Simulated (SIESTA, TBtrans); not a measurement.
# Green-function transport: 21 atomic layers of ZnSe(001), Se-terminated, between Au(100) leads (relaxed at zero bias, lead layers held), part 3 of 3

Which level of theory is enough for the transmission of 21 atomic layers of ZnSe(001), Se-terminated, between Au(100) leads (relaxed at zero bias, lead layers held)? The current runs along the third cell vector; the first and last atoms are layers of the leads.

SIESTA 5.4.2 and TBtrans 5.4.2; PBE, numerical atomic orbitals (DZP), PseudoDojo norm-conserving files converted to PSML; other levels are named step by step (the session's first sound run).

So far, conductance (G₀): step 5 (transmission at zero bias, case PBE, DZP, periodic) 5.0e-4. Also open channels of the lead: step 5 1.83.

## 7. Transmission at zero bias, case basis SZP

This step: PBE, numerical atomic orbitals (SZP), PseudoDojo norm-conserving files converted to PSML; Hamiltonian of the periodic cell between leads' self-energies (TBtrans 5.4.2).

TBT.fdf reads:

```
TS.Voltage 0 eV
TBT.HS DEV.TSHS
%block TBT.k
  8 0 0 0.0
  0 8 0 0.0
  0 0 1 0.0
%endblock TBT.k
%block TBT.Contour.line
  from -1.02 eV to 1.02 eV
  delta 0.04 eV
  method mid-rule
%endblock TBT.Contour.line
TBT.T.Bulk true
TBT.DOS.Gf true
TBT.T.Eig 3
TBT.Elecs.Eta 0.0001 eV
%include DEV.fdf
```

Started as:

```
OMP_NUM_THREADS=1 mpirun -n 4 tbtrans TBT.fdf > szp.tbt0.out
```

What it wrote:

```text
[set-up: chosen lines alone; mixer, timer, moment and ruler lines and repeats of a warning are left out throughout]
                           *  WELCOME TO TBtrans  *
reinit: Reading from file TBT.fdf
reinit: System Label: DEV
tbt: Number of transport k-points = 34
tbt: Electronic temperature (reference)             =  300.0000 K
tbt: No applied bias
tbt:           >> Electrodes <<
tbt: >> Left
tbt:   Chemical shift                               =    0.000000 eV
tbt:   Electronic temperature                       =  300.000000 K
[...]
tbt:   Electronic temperature                       =  300.000000 K
tbt:   Electrode self-energy imaginary Eta          =  0.1000E-03 eV
ts:              >> TBtrans contour <<
 Left principal cell is perfect!
 Right principal cell is perfect!
Region (31): [A]-device
  [ 9 -- 39 ]
  [ 1 -- 8 ]
  [ 9 -- 14 ]
  [ 40 -- 47 ]
  [ 34 -- 39 ]
Region (7): [TRI] device region
tbt: [memory] sum of electrode and sparse: 7.108 MB
tbt: Estimated file size of DEV.TBT.nc: 4.161 MB
[...]
Currents (ensure entire Fermi function window):
Left -> Right, V [V] / I [A]:  0.00000     V /  0.00000     A
Left -> Right, V [V] / P [W]:  0.00000     V /  0.00000     W
```

Run time: 53 s. Hardware: 4 MPI ranks of Arm Neoverse V2, shared host; peak memory 0.2 GiB.

Numbers from this step:

```yaml
transmission_at_the_fermi_level: 4.21e-7
open_channels_of_the_lead: 1.828
conductance: 4.27e-7 G₀
conductance_per_area: 1.90e8 S/m²
thermopower: 14.08 μV/K
```

One spin. The transmission by energy, zero at the Fermi level:

```csv
energy (eV),transmission
-1.000,7.5e-4
-0.960,4.0e-4
-0.880,2.2e-4
-0.840,1.3e-4
-0.800,6.4e-5
-0.720,2.3e-5
-0.680,1.5e-5
-0.640,1.0e-5
-0.560,5.3e-6
-0.520,3.9e-6
-0.440,2.3e-6
-0.400,1.8e-6
-0.360,1.5e-6
-0.280,9.9e-7
-0.240,8.4e-7
-0.200,7.2e-7
-0.120,5.6e-7
-0.080,5.0e-7
-0.040,4.6e-7
0.000,4.2e-7
0.040,3.9e-7
0.080,3.7e-7
0.120,3.6e-7
0.200,3.4e-7
0.240,3.3e-7
0.280,3.3e-7
0.360,3.4e-7
0.400,3.5e-7
0.440,3.6e-7
0.520,4.0e-7
0.560,4.3e-7
0.640,4.9e-7
0.680,5.4e-7
0.720,5.9e-7
0.800,7.2e-7
0.840,8.1e-7
0.880,9.1e-7
0.960,1.2e-6
1.000,1.4e-6
```

The conductance is 4.3e-7 G0, 8.5e-4 times that of the case PBE, DZP, periodic. The largest eigenchannels at the Fermi level pass 2.9e-7 and 1.3e-7 (means over the transverse mesh). The thermopower is positive, since T(E) falls through the Fermi level. Per area that is a resistance of 5257 Ω µm².

## 8. Levels compared

This step: transmission of one junction over levels of basis, functional and code, with cost (SIESTA post-processed).

The levels are set side by side. They share one geometry, unless a row names other leads, so they differ by the settings that each row names.

Times from shared hosts. Ladder, by row:

```csv
level,program,"T at E_F, sum over listed spins",conductance (G0),r.m.s. of T(E) from the first row,"core-minutes, all zero-bias steps"
"PBE, DZP, periodic",TBtrans,4.90e-4,5.04e-4,0,75.51
basis SZP,TBtrans,4.21e-7,4.27e-7,0.005729,28.03
```

1e-10 stands for smaller values and for energies where a level's lead has no channel. Transmission against energy, zero at the Fermi level:

```csv
energy (eV),"PBE, DZP, periodic",basis SZP
-1.000,0.00632,7.5e-4
-0.960,0.00472,4.0e-4
-0.880,0.00275,2.2e-4
-0.840,0.00234,1.3e-4
-0.800,0.00175,6.4e-5
-0.720,0.00105,2.3e-5
-0.680,9.1e-4,1.5e-5
-0.640,7.0e-4,1.0e-5
-0.560,5.2e-4,5.3e-6
-0.520,4.6e-4,3.9e-6
-0.440,3.9e-4,2.3e-6
-0.400,3.6e-4,1.8e-6
-0.360,3.4e-4,1.5e-6
-0.280,3.3e-4,9.9e-7
-0.240,3.3e-4,8.4e-7
-0.200,3.4e-4,7.2e-7
-0.120,3.7e-4,5.6e-7
-0.080,4.0e-4,5.0e-7
-0.040,4.4e-4,4.6e-7
0.000,4.9e-4,4.2e-7
0.040,5.6e-4,3.9e-7
0.080,6.6e-4,3.7e-7
0.120,7.9e-4,3.6e-7
0.200,0.00126,3.4e-7
0.240,0.00167,3.3e-7
0.280,0.00231,3.3e-7
0.360,0.00502,3.4e-7
0.400,0.00775,3.5e-7
0.440,0.0116,3.6e-7
0.520,0.0152,4.0e-7
0.560,0.0128,4.3e-7
0.640,0.00824,4.9e-7
0.680,0.00697,5.4e-7
0.720,0.00622,5.9e-7
0.800,0.00580,7.2e-7
0.840,0.00605,8.1e-7
0.880,0.00666,9.1e-7
0.960,0.00966,1.2e-6
1.000,0.0129,1.4e-6
```

## 9. What came out

```
conductance, PBE, DZP, periodic                                                      : 5.0e-4 G₀
conductance, basis SZP                                                               : 4.3e-7 G₀
largest force component left on a free atom in the relaxation shown, at its settings : 0.0816 eV/Å
```

**Reading.** The conductance is 5.0e-4 G0 by PBE, DZP, periodic and spans 4.3e-7 (basis SZP) to 5.0e-4 G0 (PBE, DZP, periodic) over the 2 levels of the ladder counted here; side tests aren't counted. So the choice decides the result. In the case PBE, DZP, periodic the junction passes 0.028 % of what the lead's channels allow, which is tunnelling. Among rungs that give a conductance the cost spans 28 to 76 core-minutes on shared hosts, where costs within about 30 % count as alike and the number of cycles enters too; no other level comes within 10 % of the conductance by PBE, DZP, periodic. The transverse mesh and the energy step were not refined, so the conductance is not shown to be converged. The barrier is strained to the lead's lattice, with one termination and registry; semilocal functionals give it too small a gap. Spin-orbit coupling is left out. Of the session's 8 records, 1 is not shown: repeated electrode runs and relaxations, cycles of the same form as earlier ones, some side tests of settings, or summaries that rest on unsound runs.

[Logs are printed without paths, hosts, clocks, repeated set-up lines and the standing remarks that a program may print on its own settings, such as how far it seeks lower states.]

[Hosts, paths, dates, database ids (printed as entryN), source tags and the programs' standing remarks are cut or masked in the printed files.]

[The hand estimate by Mott's formula is printed only where it lies within 25 % of the full integral.]
